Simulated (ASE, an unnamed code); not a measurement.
# A ladder of settings on random hcp alloy of Hf and Zr (288 atoms), part 2 of 2

One fixed geometry of random hcp alloy of Hf and Zr (288 atoms) is solved on a ladder of settings. A setting counts as converged where the r.m.s. difference of forces stays under 1 % of the r.m.s. force.

unnamed code; Kohn-Sham DFT, PBE, PAW (set soft_2), plane waves.

The cell: 252 Hf and 36 Zr. The host structure and its lattice constant were typed by rule, without a check against the phase diagram. Only the Γ point is sampled, in a cell whose shortest periodic width is 17 Å. The levels lack spin–orbit coupling.

So far. Step 3 (Accuracy high): Forces differ from the reference by 0.004 meV/Å r.m.s., 0.0023 % of their size, well within a tolerance of 1 %. Step 4 (Support functions medium): The SCF converged, but the analysis asked by output.eigenvalues could not be made, so the program didn't end the run as completed and its numbers are left aside.

## Step 5: Own harder PAW set (520 eV)

The potentials are swapped, which tests an error that a higher cutoff doesn't remove. Both sets freeze the same number of core electrons. Besides, the cutoff goes from 420 to 520 eV.

This step: Kohn-Sham DFT, PBE, PAW (dft set), plane waves (unnamed code).

input.yaml

```yaml
crystal:
  lattice:
    - [19.1976, 0.0, 0.0]
    - [-9.5988, 16.62561, 0.0]
    - [0.0, 0.0, 20.252]
  atoms:
    [... the 288 atom lines of step 2 ...]
kpoints:
  mp_grid: { grid: [1, 1, 1] }
hamiltonian:
  xc: pbe
  pseudopotentials: { kind: paw, source: dft }
scf:
  occupations: { method: methfessel_paxton, width: 0.15 }
output:
  forces: true
  stress: true
  populations: intrinsic
  dos:
    method: { smearing: { sigma: 0.08 } }
    de: 0.1
    projected: { site_lists: { Hf: [Hf], Zr: [Zr] } }
  eigenvalues: true
```

Command:

```sh
$ dft run input.yaml --threads 32 --pin off --max-ram 143360MiB --backend cuda --events-out ev --progress --plain --runs-dir out
```

Numbers of over 12 decimals in the logs are rounded to 6 here.

Output:

```text
[...]
GPU FFT provider: cuFFT
GPU libraries: cuBLAS 13.8.1, cuFFT 12.4.0, cuSOLVER 12.3.2
[...]
Crystal: 288 atoms, lattice volume = 6463.868 Å³
Basis set: ecut = 520 eV, 174189 PW (Γ), exchange–correlation on 288×288×320 points (8 copies of the dense FFT grid, shifted against one another)
Bands: 4191, of which v1, the nominal top of the filled ones, is band 3492 counted from 1 (3491 counted from 0)
Symmetry: 1 space group operations
[...]
k-points: 1
[...]
GPU buffer pool allocated for 3317760 grid points (all kernels)
[...]
SCF iter   1: F=—  HF=-4116523.391254 eV  |F-HF|=—  |Δ(HF+E_count)|=         —  Δρ=3.61e-2  dr2=1.48e2  ethr=3.10e-3
[...]
SCF iter  11: F=—  HF=-4116486.921280 eV  |F-HF|=—  |Δ(HF+E_count)|=   5.02e-7  S|Δr|=    0.00e0  Δρ=3.01e-6  dr2=1.11e-6  ethr=5.21e-11
SCF iter  12: F=-4116486.921280 eV  HF=-4116486.921280 eV  |F-HF|=5.45e-8  |Δ(HF+E_count)|=   2.60e-7  S|Δr|=    0.00e0  Δρ=1.10e-6  dr2=9.88e-8  ethr=1.43e-12
SCF 1 converged in 12 iterations: F = -4116486.921280 eV  dr2 = 9.88e-8
[...]
SCF converged after 12 iterations
[...]
Free energy (F): -4116486.921280 eV
[...]
Internal energy: -4116486.000487 eV  (E = F + TS)
E sigma→0 (E₀):  -4116486.691082 eV
Entropy (-TS):   -0.920793 eV (-3.197 meV/atom)
Fermi energy:    17.912157 eV
[...]
Σ components = -4116486.921280   (vs F -4116486.921280, Δ=0.00e0)
--- Forces (eV/Å), atoms counted from 1 ---
[... 288 lines of forces left out ...]
  max |Σ_I F_I| component: 1.11e-5 eV/Å
--- Stress (GPa, compression-positive) ---
        0.870790       0.024590      -0.005935
        0.024590       0.893121      -0.001609
       -0.005935      -0.001609       1.698111
  P = ⅓ Tr σ = 1.1540 GPa (11.540 kbar)
--- Band table (eV) ---
[... left out ...]
--- intrinsic populations: 288 sites ---
  site symbol       q [e]
[... 288 lines, one an atom, left out ...]
  spilling = -0.000000 (of n_electrons = 6984.000000)
```

The job ended after 22 s (1 × NVIDIA GB200 with 32 threads of Arm Neoverse V2, shared host; peak memory 8.3 GiB; 69 s of CPU time).

That memory is the host's; the program planned up to 67 GiB on the GPU.

Keys that differ from the reference: hamiltonian.pseudopotentials.kind = "paw" and hamiltonian.pseudopotentials.source = "dft".

Forces differ from the reference by 0.25 meV/Å r.m.s., 0.15 % of their size; the pressure by +0.033 GPa.

## Step 6: Spin polarised

Spin is switched on, but no starting moments are typed.

This step: Kohn-Sham DFT, PBE, PAW (set soft_2), plane waves (unnamed code).

Changes to input.yaml since step 5:

```diff
@@ -11,3 +11,2 @@
   xc: pbe
-  pseudopotentials: { kind: paw, source: dft }
 scf:
@@ -17,3 +16,3 @@
   stress: true
-  populations: intrinsic
+  populations: true
   dos:
@@ -23 +22,3 @@
   eigenvalues: true
+magnetization:
+  spin_polarized: true
```

Output:

```text
[...]
GPU FFT provider: cuFFT
GPU libraries: cuBLAS 13.8.1, cuFFT 12.4.0, cuSOLVER 12.3.2
[...]
Crystal: 288 atoms, lattice volume = 6463.868 Å³
Basis set: ecut = 420 eV, 126325 PW (Γ), exchange–correlation on 270×270×288 points (8 copies of the dense FFT grid, shifted against one another)
Bands: 4191, of which v1, the nominal top of the filled ones, is band 3492 counted from 1 (3491 counted from 0)
Symmetry: 1 space group operations
[...]
k-points: 1
[...]
GPU buffer pool allocated for 2624400 grid points (all kernels)
[...]
iter 1 solved again at ethr=2.13e-3 eV; its pass at ethr=3.10e-3 eV (dr2=1.49e2 eV) is discarded
SCF iter   1: F=—  HF=-4112432.145350 eV  |F-HF|=—  |Δ(HF+E_count)|=         —  Δρ=1.83e-2 (↑1.83e-2 ↓1.83e-2)  dr2=1.49e2  dr2_m=0.00e0  M=0.000 μB ∫|m|=0.000 μB  β_m=0.30  ethr=2.13e-3
[...]
spin=Collinear: Kerker preconditioning applied to the charge; magnetization (m = ρ↑ − ρ↓) channel mixes plain (no charge-response kernel on spin).
SCF iter   2: F=—  HF=-4112417.041225 eV  |F-HF|=—  |Δ(HF+E_count)|=    1.51e1  S|Δr|=    0.00e0  Δρ=1.41e-2 (↑1.41e-2 ↓1.41e-2)  dr2=7.85e1  dr2_m=0.00e0  M=0.000 μB ∫|m|=0.000 μB  β_m=0.65  ethr=2.13e-3
SCF iter   3: F=—  HF=-4112400.604940 eV  |F-HF|=—  |Δ(HF+E_count)|=    1.64e1  S|Δr|=    0.00e0  Δρ=4.86e-3 (↑4.86e-3 ↓4.86e-3)  dr2=9.04e0  dr2_m=0.00e0  M=0.000 μB ∫|m|=0.000 μB  β_m=0.55  ethr=1.12e-3
[...]
SCF iter  16: F=—  HF=-4112395.835281 eV  |F-HF|=—  |Δ(HF+E_count)|=   1.16e-6  S|Δr|=    0.00e0  Δρ=8.91e-7 (↑8.91e-7 ↓8.91e-7)  dr2=5.27e-7  dr2_m=0.00e0  M=0.000 μB ∫|m|=0.000 μB  β_m=0.94  ethr=8.95e-11
SCF iter  17: F=-4112395.835281 eV  HF=-4112395.835281 eV  |F-HF|=7.59e-8  |Δ(HF+E_count)|=   6.98e-8  S|Δr|=    0.00e0  Δρ=3.19e-7 (↑3.19e-7 ↓3.19e-7)  dr2=9.19e-8  dr2_m=0.00e0  M=0.000 μB ∫|m|=0.000 μB  ethr=1.43e-12
SCF 1 converged in 17 iterations: F = -4112395.835281 eV  dr2 = 9.19e-8
[...]
this state was not tested for a lower state beside it, because cold or Methfessel-Paxton smearing, or corrected tetrahedra, fill the levels in a way that the test cannot read (fill_not_monotonic; see scf.lower_state_search)
SCF converged after 17 iterations
Magnetization: 0.0000 μB (3492.0000 up, 3492.0000 down)
Absolute magnetization: 0.0000 μB (∫|ρ↑−ρ↓|)
[...]
Per-site moments (μB) at R_I (Å): [(0.0, 1.278525), (0.0, 1.276916), (0.0, 1.276128), (0.0, 1.280580), (0.0, 1.283645), (0.0, 1.285313), (0.0, 1.270627), (0.0, 1.270926), [...]
Free energy (F): -4112395.835281 eV
[...]
Internal energy: -4112394.908758 eV  (E = F + TS)
E sigma→0 (E₀):  -4112395.603650 eV
Entropy (-TS):   -0.926523 eV (-3.217 meV/atom)
Fermi energy:    19.239798 eV
[...]
Σ components = -4112395.835281   (vs F -4112395.835281, Δ=0.00e0)
--- Forces (eV/Å), atoms counted from 1 ---
[... 288 lines of forces left out ...]
  max |Σ_I F_I| component: 9.96e-6 eV/Å
--- Stress (GPa, compression-positive) ---
        0.836981       0.024592      -0.005963
        0.024592       0.859198      -0.001656
       -0.005963      -0.001656       1.666399
  P = ⅓ Tr σ = 1.1209 GPa (11.209 kbar)
--- Band table (eV) ---
[... left out ...]
--- Löwdin populations: 288 sites ---
  site symbol       q [e]    m [muB]
[... 288 lines, one an atom, left out ...]
  spilling = 0.003261 (of n_electrons = 6984.000000)
```

Run time: 29 s. Hardware: 1 × NVIDIA GB200 with 32 threads; peak memory 6.8 GiB; 84 s of CPU time.

That memory is the host's; the program planned up to 86.2 GiB on the GPU.

The program notes that spin was on with no starting moments and the stability of the SCF solution was not settled.

Forces differ from the reference by 0.008 meV/Å r.m.s., 0.0049 % of their size. It took 29 s and 17 cycles; the reference's time can't be set against it, since the two runs asked for unlike analyses. The run ended on the unpolarised solution; from a start without moments that doesn't show that none is preferred.

Read from the output:

- free energy: -4112395.8353 eV
- free energy per atom: -14279.1522 eV/atom
- SCF cycles: 17
- pressure: 1.121 GPa
- r.m.s. force component: 0.1658 eV/Å
- longest force: 0.6374 eV/Å
- Fermi energy: 19.24 eV
- levels partly filled by over 2 per cent: 106
- spilling of the projection: 0.003261

Length of the force by element:

| element | coordination | atoms | mean length of the force (eV/Å) | spread | least | most |
| --- | --- | --- | --- | --- | --- | --- |
| Hf | all | 252 | 0.263 | 0.116 | 0.0296 | 0.637 |
| Zr | all | 36 | 0.267 | 0.0948 | 0.0777 | 0.501 |

Löwdin charges by element (they lack the spilled electrons, 0.079 e an atom on average):

| element | coordination | atoms | mean charge (e) | spread | least | most |
| --- | --- | --- | --- | --- | --- | --- |
| Hf | all | 252 | 0.0816 | 0.0072 | 0.0549 | 0.0971 |
| Zr | all | 36 | 0.0616 | 0.0067 | 0.051 | 0.0762 |

Density of states as counts of states in windows of 0.5 eV (from the Fermi level), total and some projections:

| from (eV) | to (eV) | total up | total down | Hf s |
| --- | --- | --- | --- | --- |
| -10 | -7.5 | 0.0 | 0.0 | 0.0 |
| -7.5 | -7 | 0.8 | 0.8 | 1.4 |
| -7 | -6.5 | 3.9 | 3.9 | 7.0 |
| -6.5 | -6 | 3.6 | 3.6 | 6.3 |
| -6 | -5.5 | 12.2 | 12.2 | 20.6 |
| -5.5 | -5 | 4.1 | 4.1 | 6.5 |
| -5 | -4.5 | 29.8 | 29.8 | 42.9 |
| -4.5 | -4 | 13.9 | 13.9 | 15.1 |
| -4 | -3.5 | 31.1 | 31.1 | 22.8 |
| -3.5 | -3 | 50.0 | 50.0 | 28.6 |
| -3 | -2.5 | 59.0 | 59.0 | 15.7 |
| -2.5 | -2 | 55.6 | 55.6 | 9.5 |
| -2 | -1.5 | 79.5 | 79.5 | 7.1 |
| -1.5 | -1 | 46.1 | 46.1 | 3.8 |
| -1 | -0.5 | 129.3 | 129.3 | 10.6 |
| -0.5 | 0 | 23.6 | 23.6 | 0.2 |
| 0 | 0.5 | 151.6 | 151.6 | 13.9 |
| 0.5 | 1 | 82.8 | 82.8 | 8.8 |
| 1 | 1.5 | 141.0 | 141.0 | 10.7 |
| 1.5 | 2 | 61.3 | 61.3 | 3.0 |

The curve was stored every 0.20 eV, coarse against its broadening of 0.08 eV, so these counts are rough.

The stored curve holds about 1085 of the 6984 electrons; the rest, give or take the few that broadening carries across the Fermi level, lie in deeper levels below its range.

Not all projections were asked for or kept, so they needn't add up to the total.

The levels nearest the highest filled one (over half full), pooled over k-points and spins:

| level less the highest filled one (eV) | occupation |
| --- | --- |
| -0.0089 | 0.561 |
| -0.0089 | 0.561 |
| -0.0066 | 0.548 |
| -0.0066 | 0.548 |
| 0 | 0.511 |
| 0 | 0.511 |
| 0.0023 | 0.498 |
| 0.0023 | 0.498 |
| 0.0032 | 0.493 |
| 0.0032 | 0.493 |
| 0.0073 | 0.47 |
| 0.0073 | 0.47 |

Runs without a result: support functions medium (not converged).

## Step 7: What each setting buys

Differences are against the plane-wave reference (Kohn-Sham DFT, PBE, PAW (set soft_2), plane waves), whose r.m.s. force component is 0.166 eV/Å. Energies are set beside the reference only for runs with its functional, potentials and electron count. Times are for 1 × NVIDIA GB200 with 32 threads of Arm Neoverse V2, shared host. The reference's time includes ELF and grids, which some other runs skip.

| run | Δ force, r.m.s. (meV/Å) | share of r.m.s. force (%) | Δ energy (meV/atom) | Δ pressure (GPa) | cycles | time | host memory (GiB) | planned on the GPU (GiB) |
| --- | --- | --- | --- | --- | --- | --- | --- | --- |
| reference | - | - | - | - | 11 | 20 s | 6.5 | 49 |
| accuracy high | 0.004 | 0.0023 | 0 | 0 | 13 | 18 s | 6.7 | 50 |
| own harder PAW set (520 eV) | 0.25 | 0.151 | - | 0.0331 | 12 | 22 s | 8.3 | 67 |
| spin polarised § | 0.008 | 0.0049 | 0 | 0 | 17 | 29 s | 6.8 | 86 |

§ No starting moments were typed, so this run doesn't test for magnetism.

## Step 8: What the reference run shows

The comparisons rest on this run, so its electronic structure is set out here.

Length of the force by element:

| element | coordination | atoms | mean length of the force (eV/Å) | spread | least | most |
| --- | --- | --- | --- | --- | --- | --- |
| Hf | all | 252 | 0.263 | 0.116 | 0.0296 | 0.637 |
| Zr | all | 36 | 0.267 | 0.0948 | 0.0777 | 0.501 |

Intrinsic-atomic-orbital charges by element:

| element | coordination | atoms | mean charge (e) | spread | least | most |
| --- | --- | --- | --- | --- | --- | --- |
| Hf | all | 252 | 0.0033 | 0.0079 | -0.0257 | 0.021 |
| Zr | all | 36 | -0.0234 | 0.0077 | -0.0345 | -0.0032 |

States in the cell by windows of 0.5 eV, zero at the Fermi level; some projections on atomic orbitals stand beside the total:

| from (eV) | to (eV) | total | Hf d | Hf s | Zr d |
| --- | --- | --- | --- | --- | --- |
| -10 | -7.5 | 0.0 | 0.0 | 0.0 | 0.0 |
| -7.5 | -7 | 2.0 | 0.0 | 1.8 | 0.0 |
| -7 | -6.5 | 6.6 | 0.1 | 5.9 | 0.0 |
| -6.5 | -6 | 14.2 | 0.3 | 12.5 | 0.0 |
| -6 | -5.5 | 19.2 | 0.8 | 16.0 | 0.1 |
| -5.5 | -5 | 12.4 | 1.4 | 9.8 | 0.1 |
| -5 | -4.5 | 52.3 | 9.0 | 38.0 | 1.1 |
| -4.5 | -4 | 36.7 | 10.5 | 20.4 | 1.3 |
| -4 | -3.5 | 53.1 | 26.8 | 20.1 | 3.6 |
| -3.5 | -3 | 120.5 | 70.1 | 34.5 | 9.5 |
| -3 | -2.5 | 97.3 | 68.8 | 12.6 | 9.9 |
| -2.5 | -2 | 140.1 | 106.0 | 11.3 | 16.1 |
| -2 | -1.5 | 151.3 | 120.9 | 7.0 | 18.3 |
| -1.5 | -1 | 120.1 | 94.7 | 4.1 | 14.4 |
| -1 | -0.5 | 238.6 | 187.5 | 9.8 | 28.2 |
| -0.5 | 0 | 73.2 | 56.8 | 1.1 | 9.2 |
| 0 | 0.5 | 232.4 | 177.8 | 9.9 | 29.1 |
| 0.5 | 1 | 220.7 | 168.9 | 11.6 | 25.8 |
| 1 | 1.5 | 241.4 | 179.3 | 10.3 | 27.7 |
| 1.5 | 2 | 150.9 | 122.7 | 3.3 | 16.3 |

Between -26 and -10 eV lie 3529 more states.

The stored curve holds about 4667 of the 6984 electrons; the rest, give or take the few that broadening carries across the Fermi level, lie in deeper levels below its range.

Not all projections were asked for or kept, so they needn't add up to the total.

The levels nearest the highest filled one (over half full), pooled over k-points and spins:

| level less the highest filled one (eV) | occupation |
| --- | --- |
| -0.0174 | 1.22 |
| -0.0157 | 1.20 |
| -0.012 | 1.16 |
| -0.0089 | 1.12 |
| -0.0066 | 1.10 |
| 0 | 1.02 |
| 0.0023 | 0.996 |
| 0.0032 | 0.985 |
| 0.0073 | 0.94 |
| 0.0093 | 0.917 |
| 0.0103 | 0.906 |
| 0.0144 | 0.86 |

Mean intrinsic-atomic-orbital charges: Hf +0.00, Zr -0.02 e. Among metals such projection charges depend strongly on the orbitals used and are no measure of ionicity. Within 0.4 eV of the Fermi level the largest share is Hf d (82 % of the projected weight).

## Step 9: Local order

These statistics describe the geometry on which the runs were made.

Density 12.4 g/cm³, 22.44 Å³ an atom.

Pair distribution functions g(r), in bins of 0.2 Å:

| r (Å) | total | Hf-Hf | Hf-Zr | Zr-Zr |
| --- | --- | --- | --- | --- |
| 3.00 | 0.71 | 0.68 | 0.78 | 1.68 |
| 3.20 | 9.99 | 10.00 | 9.79 | 9.82 |
| 3.40 | 0.00 | 0.00 | 0.00 | 0.00 |
| 3.60 | 0.00 | 0.00 | 0.00 | 0.00 |
| 3.80 | 0.00 | 0.00 | 0.00 | 0.00 |
| 4.00 | 0.00 | 0.00 | 0.00 | 0.00 |
| 4.20 | 0.00 | 0.00 | 0.00 | 0.00 |
| 4.40 | 2.06 | 2.08 | 2.00 | 1.99 |
| 4.60 | 0.61 | 0.59 | 0.67 | 0.78 |
| 4.80 | 0.00 | 0.00 | 0.00 | 0.00 |
| 5.00 | 0.62 | 0.62 | 0.63 | 0.78 |
| 5.20 | 0.07 | 0.08 | 0.05 | 0.00 |
| 5.40 | 1.70 | 1.69 | 1.78 | 1.06 |
| 5.60 | 3.59 | 3.61 | 3.44 | 4.66 |
| 5.80 | 0.00 | 0.00 | 0.01 | 0.00 |
| 6.00 | 2.98 | 2.99 | 2.96 | 3.10 |
| 6.20 | 0.00 | 0.00 | 0.01 | 0.00 |
| 6.40 | 1.31 | 1.31 | 1.30 | 1.36 |
| 6.60 | 0.00 | 0.00 | 0.00 | 0.00 |
| 6.80 | 0.00 | 0.00 | 0.00 | 0.00 |
| 7.00 | 0.40 | 0.38 | 0.45 | 0.32 |
| 7.20 | 1.72 | 1.72 | 1.69 | 1.64 |
| 7.40 | 0.82 | 0.84 | 0.74 | 0.71 |
| 7.60 | 1.09 | 1.07 | 1.12 | 1.47 |
| 7.80 | 1.75 | 1.76 | 1.70 | 2.08 |

Neighbours by pair of elements; one cutoff, the widest of the pairs' first minima of g(r), serves all pairs of this metal:

| pair A-B | cutoff (Å) | bonds | mean length (Å) | spread (Å) | shortest (Å) | B about A | A about B |
| --- | --- | --- | --- | --- | --- | --- | --- |
| Hf-Hf | 3.62 | 1325 | 3.17 | 0.044 | 3.04 | 10.5 | 10.5 |
| Hf-Zr | 3.62 | 374 | 3.17 | 0.044 | 3.04 | 1.48 | 10.4 |
| Zr-Zr | 3.62 | 29 | 3.17 | 0.049 | 3.07 | 1.61 | 1.61 |

How many atoms have how many bonded neighbours:

| element | mean | 12 |
| --- | --- | --- |
| Hf | 12 | 252 |
| Zr | 12 | 36 |

First main peaks of g(r), for some of the pairs, lie near 3.17 Å (Hf-Hf), 3.17 Å (Hf-Zr) and 3.16 Å (Zr-Zr). With the cutoffs above, all Hf atoms have 12 and all Zr atoms have 12 bonded neighbours.

Local excerpt of 13 atoms (numbers count through the whole input) about Hf88, which bears the longest force; x, y, z are measured from there.

| atom | x | y | z | distance (Å) | bonds | intrinsic-atomic-orbital charge (e) | Fx | Fy | Fz (eV/Å) |
| --- | --- | --- | --- | --- | --- | --- | --- | --- | --- |
| Hf88 | 0.00 | 0.00 | 0.00 | 0.00 | 12 | 0.01 | -0.029 | 0.168 | 0.614 |
| Hf87 | 0.03 | -1.82 | -2.44 | 3.04 | 12 | 0.01 | -0.027 | -0.048 | -0.539 |
| Zr95 | -1.56 | 0.95 | -2.48 | 3.08 | 12 | -0.03 | -0.165 | -0.032 | 0.023 |
| Hf143 | 1.61 | 0.99 | -2.45 | 3.10 | 12 | -0.01 | 0.241 | -0.237 | -0.229 |
| Hf81 | 0.00 | -1.82 | 2.60 | 3.17 | 12 | 0.02 | 0.079 | 0.186 | 0.046 |
| Zr80 | 1.61 | -2.74 | 0.02 | 3.18 | 12 | -0.02 | 0.023 | -0.075 | 0.214 |
| Hf136 | 3.18 | 0.03 | 0.05 | 3.18 | 12 | 0.01 | 0.256 | -0.076 | -0.023 |
| Hf40 | -3.18 | 0.02 | 0.07 | 3.18 | 12 | 0.01 | 0.011 | 0.054 | 0.003 |
| Hf89 | -1.59 | 0.98 | 2.58 | 3.18 | 12 | -0.01 | 0.171 | -0.009 | -0.020 |
| Zr144 | 1.61 | 2.76 | 0.09 | 3.19 | 12 | -0.03 | -0.064 | 0.270 | -0.122 |
| Hf32 | -1.59 | -2.78 | 0.03 | 3.20 | 12 | 0.00 | -0.221 | 0.204 | 0.201 |
| Hf137 | 1.62 | 0.98 | 2.60 | 3.22 | 12 | 0.00 | -0.084 | -0.238 | -0.196 |
| Hf96 | -1.59 | 2.80 | 0.05 | 3.22 | 12 | 0.01 | 0.028 | -0.044 | 0.135 |

The column of bonds counts only the pairs Hf-Hf within 3.62 Å, Hf-Zr within 3.62 Å, Zr-Zr within 3.62 Å; other neighbours, such as metal atoms beside each other in a compound, aren't counted, and periodic images can show an atom twice.

## Step 10: Results

| Property | Result |
| --- | --- |
| free energy per atom | -14279.1522 eV/atom |
| density | 12.4 g/cm³ |
| pressure | 1.121 GPa |
| r.m.s. force component | 0.1658 eV/Å |
| wall time of the 5 DFT runs | 2.5 min |

Tightening the reference moves its forces by 0.0023 % with the preset high at the same cutoff, within the tolerance. No finished run tests a higher cutoff or a denser k-mesh on its own, so convergence there is open, and in a cell without a clear gap sampling can be the largest error. The change to own harder PAW set (520 eV) moves the forces by 0.25 meV/Å r.m.s. (0.15 %). Left aside here: spin polarised (0.008 meV/Å).

53 levels are partly filled, by over 2 % (at Γ alone), as in a metal. With the cutoffs above, all Hf atoms have 12 and all Zr atoms have 12 bonded neighbours.

What to keep in mind: The geometry was built by rule, was displaced at random and isn't relaxed at this level: its force components are 0.17 eV/Å r.m.s.

[Logs are printed without paths, hosts, clocks, repeated set-up lines and the standing remarks that a program may print on its own settings, such as how far it seeks lower states.]

[Hosts, paths, dates, database ids (printed as entryN), source tags and the programs' standing remarks are cut or masked in the printed files.]
